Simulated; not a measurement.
# Simulated STM of Pb(111)-c(4x2)-N, hcp site, part 2 of 3

Wanted: filled- and empty-state images of Pb(111)-c(4x2)-N, hcp site.

Plane-wave DFT, PBE-D3(BJ), built-in PAW (the session's first sound run).

So far, work function, upper face (eV): step 2 (relaxation) 4.13.

**3. Images and spectra**

This step: plane-wave DFT, PBE-D3(BJ), built-in PAW; Tersoff-Hamann images.

In the Tersoff-Hamann model the current follows the density of the states between the Fermi level and the bias, at the tip's place. That density is a faint tail, so the mesh is dense, empty bands are added and converged tightly, and narrow windows give the spectrum.

input.yaml reads:

```yaml
crystal:
  lattice:
    - [7.0003571337, 0.0, 0.0]
    - [0.0, 6.0624871134, 0.0]
    - [0.0, 0.0, 26.4755971721]
  atoms:
    - { symbol: Pb, position: [0.0, 0.0, 0.3210503599] }
    - { symbol: Pb, position: [0.25, 0.5, 0.3210503599] }
    - { symbol: Pb, position: [0.5, 0.0, 0.3210503599] }
    - { symbol: Pb, position: [0.75, 0.5, 0.3210503599] }
    - { symbol: Pb, position: [0.0, 0.66666667, 0.4289944343] }
    - { symbol: Pb, position: [0.25, 0.16666667, 0.4289944343] }
    - { symbol: Pb, position: [0.5, 0.66666667, 0.4289944343] }
    - { symbol: Pb, position: [0.75, 0.16666667, 0.4289944343] }
    - { symbol: Pb, position: [0.0, 0.3288957273, 0.535733706] }
    - { symbol: Pb, position: [0.2541516582, 0.8383153008, 0.5419828423] }
    - { symbol: Pb, position: [0.5, 0.3341065297, 0.5344868085] }
    - { symbol: Pb, position: [0.7458483418, 0.8383153008, 0.5419828423] }
    - { symbol: Pb, position: [0.0, -0.0002971487, 0.6439815682] }
    - { symbol: Pb, position: [0.2343027941, 0.4886780776, 0.6471069097] }
    - { symbol: Pb, position: [0.5, -0.0109709215, 0.6563307386] }
    - { symbol: Pb, position: [0.7656972059, 0.4886780776, 0.6471069097] }
    - { symbol: "N", position: [0.5, 0.3452787012, 0.6786506519] }
kpoints:
  mp_grid: { grid: [10, 10, 1] }
hamiltonian:
  xc: pbe
  dispersion: d3bj
scf:
  occupations: { method: fermi_dirac, width: 0.05 }
  convergence: { dr2_threshold: 1.0e-09 }
  n_extra_bands: 33
efield:
  axis: 3
  dipole_correction: true
  ramp_position: 0.97
  ramp_width: 0.06
output:
  band_densities:
    - { e_range: [-0.2, 0] }
    - { e_range: [-0.7, 0] }
    - { e_range: [-1.5, 0] }
    - { e_range: [0, 0.2] }
    - { e_range: [0, 0.7] }
    - { e_range: [0, 1.5] }
    - { e_range: [-2.0, -1.8] }
    - { e_range: [-1.8, -1.6] }
    - { e_range: [-1.6, -1.4] }
    - { e_range: [-1.4, -1.2] }
    - { e_range: [-1.2, -1.0] }
    - { e_range: [-1.0, -0.8] }
    - { e_range: [-0.8, -0.6] }
    - { e_range: [-0.6, -0.4] }
    - { e_range: [-0.4, -0.2] }
    - { e_range: [0.2, 0.4] }
    - { e_range: [0.4, 0.6] }
    - { e_range: [0.6, 0.8] }
    - { e_range: [0.8, 1.0] }
    - { e_range: [1.0, 1.2] }
    - { e_range: [1.2, 1.4] }
    - { e_range: [1.4, 1.6] }
    - { e_range: [1.6, 1.8] }
    - { e_range: [1.8, 2.0] }
  band_residual_tolerance: 0.0001
  dos: { projected: true, e_range: [-5, 4] }
  write_potential: true
  write_density: true
  volumetric_format: npy
```

The run is started by

```bash
$ dft run input.yaml --threads 4 --pin off --max-ram 6144MiB --backend cpu --events-out ev --progress --plain --runs-dir out
```

Numbers of over 12 decimals in the logs are rounded to 6 here.

Log:

```text
[...]
Crystal: 17 atoms, lattice volume = 1123.613 Å³
Basis set: ecut = 420 eV, 21947 PW (Γ)
Bands: 148, of which v1, the nominal top of the filled ones, is band 115 counted from 1 (114 counted from 0)
Symmetry: 2 space group operations
[...]
k-points: 36 of 100 (time reversal used)
[...]
SCF iter   1: F=—  HF=-190888.304520 eV  |F-HF|=—  |Δ(HF+E_count)|=         —  Δρ=1.53e-3  dr2=5.10e-1  ethr=1.77e-3  p=-0.067 e·Å  D=-1.08e-2 V/Å  ΔV_dip=0.29 eV  dr2_dipole=2.73e-1  V_vac-E_F(+/−)=4.03/3.75 eV  ⟨swp⟩=7.7  Hψ=22413  notcnv=0  defer=399
[...]
SCF iter   9: F=-190888.293422 eV  HF=-190888.293422 eV  |F-HF|=1.16e-10  |Δ(HF+E_count)|=   2.04e-9  Δρ=1.36e-7  dr2=2.82e-10  ethr=1.00e-12  p=-0.072 e·Å  D=-1.17e-2 V/Å  ΔV_dip=0.31 eV  dr2_dipole=2.32e-11  V_vac-E_F(+/−)=4.12/3.81 eV  ⟨swp⟩=18.2  Hψ=30605  notcnv=0
SCF 1 converged in 9 iterations: F = -190888.293422 eV  dr2 = 2.82e-10
[...]
WARN: The input density's exchange-correlation potential varies sharply where the density is thin. Do not read a vacuum level from v_tot or v_xc, or from such a field of the output density. On a cell that repeats whose density bears no net charge and no dipole along the vacuum's axis use v_es (v_loc + v_h of the components); under efield.dipole_correction with no amplitude use v_es + v_field, which holds any external [...]
SCF converged after 9 iterations
the last check of whether an eigenvalue changes by more than its tolerance under the output density was not made (no_room)
Free energy (F): -190888.293422 eV
[...]
Internal energy: -190888.231171 eV  (E = F + TS)
E sigma→0 (E₀):  -190888.262296 eV
Entropy (-TS):   -0.062251 eV (-3.662 meV/atom)
Fermi energy:    2.555949 eV
Dipole field:    D = -0.011663 V/Å  (p = -0.072420 e·Å, saw-weighted, corrected)
Work function:   Φ+ = 4.1181 eV   Φ− = 3.8094 eV
[...]
--- Band table (eV; the first three rows and the last of 36) ---
  k-point 0: bands = [... 111 lower, 1.4580, 1.5303, 2.0259, 2.1434, 2.9632, 3.1725, 3.2673, 3.3166, ... 29 higher]
  k-point 1: bands = [... 111 lower, 1.4453, 1.6767, 2.1962, 2.3718, 2.7793, 3.1791, 3.2520, 3.2739, ... 29 higher]
  k-point 2: bands = [... 111 lower, 1.5482, 1.9964, 2.3432, 2.5506, 2.8321, 3.3759, 3.5007, 3.5437, ... 29 higher]
  k-point 35: bands = [... 111 lower, 2.0226, 2.2587, 2.3032, 2.5899, 2.6973, 2.8866, 2.9144, 3.2441, ... 29 higher]
--- Band densities, each state counted as filled ---
  window                                       electrons  max residual (eV)  cut levels
  e_range: [-0.2, 0]                            1.460000             4.4e-6           0
  e_range: [-0.7, 0]                            6.480000             4.4e-6           0
  e_range: [-1.5, 0]                           13.760000             4.4e-6           0
  e_range: [0, 0.2]                             1.600000             3.5e-5           0
  e_range: [0, 0.7]                             5.320000             3.6e-5           0
  e_range: [0, 1.5]                            15.520000             3.6e-5           0
  e_range: [-2, -1.8]                           2.440000             1.4e-6           0
  e_range: [-1.8, -1.6]                         1.880000             1.5e-6           0
  e_range: [-1.6, -1.4]                         2.380000             1.3e-6           0
  e_range: [-1.4, -1.2]                         1.420000             1.4e-6           0
  e_range: [-1.2, -1]                           1.800000             1.7e-6           0
  e_range: [-1, -0.8]                           1.840000             1.8e-6           0
  e_range: [-0.8, -0.6]                         1.940000             1.8e-6           0
  e_range: [-0.6, -0.4]                         2.340000             1.9e-6           0
  e_range: [-0.4, -0.2]                         1.900000             2.1e-6           0
  e_range: [0.2, 0.4]                           1.720000             3.6e-5           0
  e_range: [0.4, 0.6]                           0.980000             3.5e-5           0
  e_range: [0.6, 0.8]                           2.140000             3.5e-5           0
  e_range: [0.8, 1]                             2.340000             3.3e-5           0
  e_range: [1, 1.2]                             3.040000             3.4e-5           0
  e_range: [1.2, 1.4]                           2.360000             3.0e-5           0
  e_range: [1.4, 1.6]                           2.400000             3.0e-5           0
  e_range: [1.6, 1.8]                           2.400000             3.5e-5           0
  e_range: [1.8, 2]                             2.040000             3.3e-5           0
```

The job ended after 4.7 min (4 threads of Arm Neoverse V1, shared host; peak memory 5.1 GiB).

The column dr2 measures how far the density is from self-consistency, as an energy; F and HF (Harris–Foulkes) agree once it is small.

Numbers from this step:

| Quantity | Value |
| --- | --- |
| energy at zero smearing | -190888.2623 eV |
| work function, upper face | 4.118 eV |
| work function, lower face | 3.809 eV |
| dipole along the normal | -0.07242 e·Å |
| decay constant at -0.2 V | 1.191 Å⁻¹ |
| decay constant at -0.7 V | 1.228 Å⁻¹ |
| decay constant at -1.5 V | 1.232 Å⁻¹ |
| decay constant at +0.2 V | 1.155 Å⁻¹ |
| decay constant at +0.7 V | 1.096 Å⁻¹ |
| decay constant at +1.5 V | 0.9605 Å⁻¹ |
| step between the vacuum levels | 0.3088 eV |

Tip height over the top atom over a1 and a2. Constant current at the density 4.842e-06 e/Å^3, sample bias +0.7 V.

Ten even steps from '0' (3.86 Å) to '9' (4.22 Å):
```
222234567889998876543222
112234567899999876543221
111234567899999876543211
001224567899999876542210
000123467789998776432100
000123456778887765432100
000123455677777655432100
000122345566666554322100
001122344555555544322110
111122334455555443322111
111122233444444433222111
111112223344444332221111
111111223344444332211111
111111122344444322111111
111111112334443321111111
111000012334443321000011
111000012344444321000011
111000112345554321100011
111111123455555432111111
111112234566666543221111
222222345677777654322222
222223456778887765432222
222234457789998775443222
```
Columns: a1 from 0 to 0.958; rows upwards: a2 from 0 to 0.978.

Tip height over the top atom over a1 and a2. Constant current at the density 6.737e-07 e/Å^3, sample bias -0.2 V.

Ten even steps from '_' (3.81 Å) to '@' (4.12 Å):
```
==============++++**##########**++++============
++++++++++++++****##%%%%%%%%%%##****++++++++++++
**************####%%%%@@@@@@%%%%####************
################%%%%@@@@@@@@@@%%%%##############
%%%%%%%%%%%%%%%%%%%%%%@@@@@@%%%%%%%%%%%%%%%%%%%%
@@@@@@@@@@%%%%%%%%%%%%%%%%%%%%%%%%%%%%%%@@@@@@@@
@@@@@@@@@@@@@@%%%%%%%%%%%%%%%%%%%%%%@@@@@@@@@@@@
@@@@@@@@@@@@@@%%%%%%%%%%%%%%%%%%%%%%@@@@@@@@@@@@
@@@@@@@@@@@@@@%%%%%%%%######%%%%%%%%@@@@@@@@@@@@
@@@@@@@@@@@@%%%%%%%%##########%%%%%%%%@@@@@@@@@@
%%%%%%%%%%%%%%%%%%%%%%%%%%%%%%%%%%%%%%%%%%%%%%%%
####################%%%%%%%%%%##################
****************####%%%%%%%%%%####**************
========++++++++**####%%%%%%####**++++++++======
------------====++**##########**++====----------
......::::::::--==++****##****++==--::::::::....
________......::--==++++**++++==--::......______
______________..::--==++++++==--::..____________
________________..::--======--::..______________
______________....::--======--::....____________
................::--==++++++==--::..............
::::::::::::::----==++******++==----::::::::::::
--------------==++****######****++==------------
```
Columns: a1 from 0 to 0.958; rows upwards: a2 from 0 to 0.978.

Tip height over the top atom over a1 and a2. Constant current at the density 1.167e-04 e/Å^3, sample bias -0.7 V.

Ten even steps from '0' (2.23 Å) to '9' (2.79 Å):
```
554444455678887655444445
555444456788888765444455
554444456788888765444445
554444456677877665444445
444444445667776654444444
444444444555555544444444
444443333344444333334444
444443322222222222334444
444443221122222112234444
444433211223332211233444
444433212345554321233444
444332212466766421223344
444322123578887532122344
333321124689998642112333
333211124689998642111233
332210024689998642001223
332210013678987631001223
333210003578887530001233
333210002456765420001233
443321112456665421112334
444322223456665432222344
544433334566766543333444
554443445677777654434445
```
Columns: a1 from 0 to 0.958; rows upwards: a2 from 0 to 0.978.

Tip height over the top atom over a1 and a2. Constant current at the density 6.538e-06 e/Å^3, sample bias -1.5 V.

Ten even steps from '_' (3.89 Å) to '@' (4.11 Å):
```
@@@@%%%%##**********##########**********##%%%%@@
@@@@@@%%######**######%%%%%%######**######%%@@@@
@@@@@@%%%%############%%%%%%############%%%%@@@@
@@@@@@%%%%####****##############****####%%%%@@@@
@@@@@@%%%%##**************************##%%%%@@@@
@@@@%%%%##****++++++++++++++++++++++****##%%%%@@
%%%%%%##**++++==------------------==++++**##%%%%
%%####**++++==--::::::::::::::::::--==++++**####
####****++==--::..................::--==++****##
****++++==--::......................::--==++++**
++++++==--::........::::--::::........::--==++++
======--::........::--======--::........::--====
====--::....__..::--==++++++==--::..__....::--==
----::::..____..::==++******++==::..____..::::--
----::..______..::==**######**==::..______..::--
--::::..______..::==**######**==::..______..::::
----::..______..::==**######**==::..______..::--
==----::..____..::==++**##**++==::..____..::----
++====--::......::==++******++==::......::--====
**++++==--::::::--==++******++==--::::::--==++++
####**++==------====++******++====------==++**##
%%%%##**++++====++++****##****++++====++++**##%%
@@%%%%##****++++****##########****++++****##%%%%
```
Columns: a1 from 0 to 0.958; rows upwards: a2 from 0 to 0.978.

Density over a1 and a2. Constant height 4 Å over the top atom, sample bias -0.7 V.

Values in units of 1e-6 e/Å³, 12 rows by 16 columns, each cell a mean:
```
3.2 3.2 3.1 3.1 3.3 3.5 3.9 4.2 4.3 4.2 3.8 3.5 3.2 3.1 3.1 3.2
3.3 3.3 3.3 3.3 3.4 3.7 4.0 4.3 4.3 4.2 3.9 3.6 3.4 3.3 3.3 3.3
3.3 3.3 3.2 3.2 3.3 3.5 3.7 3.9 3.9 3.9 3.6 3.4 3.3 3.2 3.3 3.3
3.2 3.2 3.1 3.0 3.0 3.1 3.2 3.3 3.4 3.3 3.2 3.0 3.0 3.0 3.1 3.2
3.1 3.0 2.9 2.7 2.7 2.7 2.9 3.0 3.1 3.0 2.8 2.7 2.7 2.8 2.9 3.0
2.8 2.7 2.6 2.5 2.4 2.6 2.9 3.2 3.3 3.1 2.8 2.5 2.4 2.5 2.7 2.8
2.6 2.5 2.3 2.2 2.3 2.6 3.2 3.6 3.7 3.5 2.9 2.5 2.2 2.2 2.4 2.5
2.4 2.3 2.1 2.1 2.2 2.6 3.4 3.9 4.1 3.8 3.1 2.5 2.1 2.1 2.2 2.3
2.3 2.2 2.1 2.0 2.2 2.6 3.3 3.8 4.0 3.7 3.0 2.5 2.1 2.0 2.1 2.3
2.4 2.4 2.2 2.1 2.3 2.6 3.2 3.6 3.7 3.5 2.9 2.5 2.2 2.2 2.3 2.4
2.7 2.7 2.5 2.5 2.6 2.8 3.3 3.6 3.7 3.5 3.1 2.7 2.5 2.5 2.6 2.7
3.0 3.0 2.9 2.9 3.0 3.2 3.7 3.9 4.0 3.9 3.5 3.2 2.9 2.9 2.9 3.0
```
Columns: a1 from 0 to 0.958; rows upwards: a2 from 0 to 0.978.

The local density of states 4 A over the top atom by energy, zero at the Fermi level; values in e/(Å³ eV):

```tsv
energy (eV)	mean over the cell	over N (atom 17)	over Pb (atom 13)
-1.90	2.2e-6	5.7e-6	1.3e-6
-1.70	2.9e-6	8.1e-6	1.4e-6
-1.50	3.6e-6	8.9e-6	2.5e-6
-1.30	2.4e-6	3.6e-6	2.5e-6
-1.10	4.4e-6	3.1e-6	6.2e-6
-0.90	5.5e-6	4.8e-6	9.6e-6
-0.70	6.4e-6	3.4e-6	9.3e-6
-0.50	5.5e-6	1.0e-5	6.4e-6
-0.30	3.6e-6	5.7e-6	2.5e-6
-0.10	3.4e-6	3.7e-6	2.8e-6
0.10	4.8e-6	3.5e-6	2.7e-6
0.30	7.1e-6	8.5e-6	7.4e-6
0.50	4.6e-6	7.3e-6	3.3e-6
0.70	1.7e-5	9.2e-6	1.9e-5
0.90	4.0e-5	2.6e-5	4.4e-5
1.10	7.1e-5	4.0e-5	9.6e-5
1.30	6.3e-5	2.4e-5	7.2e-5
1.50	3.9e-5	1.8e-5	4.0e-5
1.70	2.6e-5	2.2e-5	2.5e-5
1.90	4.0e-5	3.4e-5	3.3e-5
```

States from -1.5 to 0 eV. Table of planar mean of the window's density by height over the top atom:

```tsv
height over the top atom (Å)	planar mean of the window's density (e/Å³)
1.50	0.00275
1.75	0.00152
2.00	8.4e-4
2.25	4.6e-4
2.50	2.5e-4
2.75	1.4e-4
3.00	7.6e-5
3.25	4.1e-5
3.50	2.2e-5
3.75	1.2e-5
4.00	6.5e-6
4.25	3.5e-6
4.50	1.9e-6
4.75	1.0e-6
5.00	5.5e-7
5.25	3.0e-7
5.50	1.6e-7
5.75	8.6e-8
6.00	4.7e-8
6.25	2.5e-8
6.50	1.4e-8
6.75	7.2e-9
7.00	3.8e-9
```

Projected DOS per atom over height of the atomic layer and energy from the Fermi level. Layers: Pb4 Pb4 Pb4 Pb4 N from below.

Ten even steps from '_' (0.00 states/eV) to '@' (1.54 states/eV), each cell a mean:
```
--====--..
======--..
++====++..
==++====..
==--====..
++======::
++======::
++--====::
--::::::..
--::--::::
==::------
==----==++
----::--==
====--::**
++++==::**
====++--@@
::------##
....::--@@
__......--
__________
__________
__________
```
Columns: height of the atomic layer (Å) from 8.5 to 18.0 (not evenly spaced); rows upwards: energy from the Fermi level (eV) from -4.97 to 3.92.

Band density in the cb plane at fractional x = 0.500, with atoms of Pb and N within 0.2 Å of it.

Values in units of 1e-2 Å⁻³, 9 rows by 16 columns, each cell a mean:
```
0.6 0.3 0.2 0.1 0.2 0.4 0.4 0.3 0.4 0.3 0.0 0.0 0.0 0.0 0.0 0.0
0.4 0.3 0.4 0.2 0.2 0.3 0.2 0.2 0.3 0.1 0.0 0.0 0.0 0.0 0.0 0.0
0.4 0.4 0.4 0.3 0.2 0.2 0.2 0.1 0.1 0.1 0.0 0.0 0.0 0.0 0.0 0.0
0.5 0.4 0.3 0.3 0.2 0.1 0.1 0.1 0.1 0.0 0.0 0.0 0.0 0.0 0.0 0.0
0.3 0.3 0.2 0.5 0.3 0.2 0.1 0.2 0.6 0.2 0.0 0.0 0.0 0.0 0.0 0.0
0.1 0.1 0.2 0.6 0.5 0.4 0.2 0.5 3.7 0.8 0.0 0.0 0.0 0.0 0.0 0.0
0.1 0.1 0.2 0.6 0.4 0.5 0.3 0.3 2.0 0.5 0.0 0.0 0.0 0.0 0.0 0.0
0.4 0.2 0.2 0.3 0.2 0.4 0.3 0.2 0.3 0.1 0.0 0.0 0.0 0.0 0.0 0.0
0.6 0.3 0.1 0.1 0.1 0.3 0.4 0.3 0.3 0.2 0.0 0.0 0.0 0.0 0.0 0.0
```
Columns run along c (16.0 Å, from fractional 0.37 to 0.97 of the cell), rows up along b (6.1 Å). Atoms in or near the plane, at fractional coordinates: Pb at (0.43, 0.67), Pb at (0.53, 0.33), Pb at (0.66, 0.99), N at (0.68, 0.35).

Band density in the cb plane at fractional x = 0.500, with atoms of Pb and N within 0.2 Å of it.

Ten steps, logarithmic in the rise over the least value, from '0' (0.00 Å⁻³) to '9' (0.33 Å⁻³), each cell a mean:
```
44332222112223333432334343210000000000000000
44333332222223333333233343210000000000000000
33344443322223333332233333210000000000000000
33333334322222333222122222100000000000000000
23333333332222232221111111000000000000000000
23333333332222222221111110000000000000000000
23333333333333332221111111000000000000000000
23333333344433333211223332110000000000000000
22233333444433343211346665310000000000000000
22222233444344343211469897421000000000000000
21222223444455434211479997521000000000000000
22222223444344343211357776420000000000000000
32222223344332343221234443210000000000000000
43322222333333333332222222100000000000000000
44332222222223333333222332100000000000000000
44332222222223333443343343210000000000000000
```
Columns run along c (16.0 Å, from fractional 0.37 to 0.97 of the cell), rows up along b (6.1 Å). Atoms in or near the plane, at fractional coordinates: Pb at (0.43, 0.67), Pb at (0.53, 0.33), Pb at (0.66, 0.99), N at (0.68, 0.35).

Band density in the cb plane at fractional x = 0.500, with atoms of Pb and N within 0.2 Å of it.

Ten steps, logarithmic in the rise over the least value, from '0' (0.00 Å⁻³) to '9' (0.63 Å⁻³), each cell a mean:
```
44333222212223333333344343210000000000000000
44333332222233333333333343210000000000000000
33333443322223333322333432110000000000000000
33333334322223333222223322100000000000000000
33334334432222222221112211000000000000000000
33334334432222222221111111000000000000000000
33333334433333332221122221100000000000000000
33333344333333333211234433210000000000000000
33333333344333333211356765310000000000000000
22222233343344333212469997421000000000000000
22222223343344333212479997421000000000000000
22222233343333333211367886420000000000000000
33322333333333333211245554210000000000000000
43333322233333333322222332110000000000000000
44333222222233333332123232110000000000000000
44333222222223333332344343210000000000000000
```
Columns run along c (16.0 Å, from fractional 0.37 to 0.97 of the cell), rows up along b (6.1 Å). Atoms in or near the plane, at fractional coordinates: Pb at (0.43, 0.67), Pb at (0.53, 0.33), Pb at (0.66, 0.99), N at (0.68, 0.35).

By hand: a state at energy E under a flat barrier decays with κ = 0.512 √(barrier in eV) Å⁻¹. For the window at +0.2 V the mean barrier is 4.12 − (+0.10) = 4.02 eV, so κ = 1.03 Å⁻¹ for states at the zone centre; the fit gives 1.15 Å⁻¹. It is larger, as for states with momentum along the surface, which decay faster.

Over the biases and setpoints the corrugation runs from 0.22 to 0.73 Å.

(Part 2 of 3 ends here.)

[Logs are printed without paths, hosts, clocks, repeated set-up lines and the standing remarks that a program may print on its own settings, such as how far it seeks lower states.]

[Hosts, paths, dates, database ids (printed as entryN), source tags and the programs' standing remarks are cut or masked in the printed files.]
